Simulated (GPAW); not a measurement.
### Work function of 1T-FeI2 monolayer at several levels

The cell holds 3 atoms: 2 I and 1 Fe. Its edges and angles: a = 4.032 Å, b = 4.032 Å, c = 17.228 Å, α = 90.0°, β = 90.0°, γ = 120.0°. Vacuum lies along c.

```
method                              : GPAW, PAW setups; slab in vacuum (and 2 further levels or steps)
program                             : GPAW 26.7.0
settings of one run                 : mode pw, cutoff 400 eV, PBE, k mesh (9, 9), fermi-dirac smearing, smearing width 0.05 eV, nbands 160, dipole on, probe 4.8 Å, vac 7 Å, collinear spin, starting moments 0 4 0 μB
cost                                : 9 runs, 14 min in all on 1 thread of INTEL XEON PLATINUM 8581C at 2.10GHz (Emerald Rapids), shared host (the runs of this entry)
notes                               : One magnetic start was tried; another order may lie lower. The layer’s cell and atoms come from the relaxation; spin-orbit coupling and temperature are left out.
work function, upper and lower face : 4.942 and 4.936 eV
dipole along the normal             : -4.3e-4 e Å
```

With plane waves and PBE the work function is 4.94 eV on the upper face and 4.94 eV on the lower. Over the sound runs of the table the upper face's work function spans 4.844 (RPBE) to 5.494 eV (vdW-DF2).

[Logs are printed without paths, hosts, clocks, repeated set-up lines and the standing remarks that a program may print on its own settings, such as how far it seeks lower states.]

[Hosts, paths, dates, database ids (printed as entryN), source tags and the programs' standing remarks are cut or masked in the printed files.]
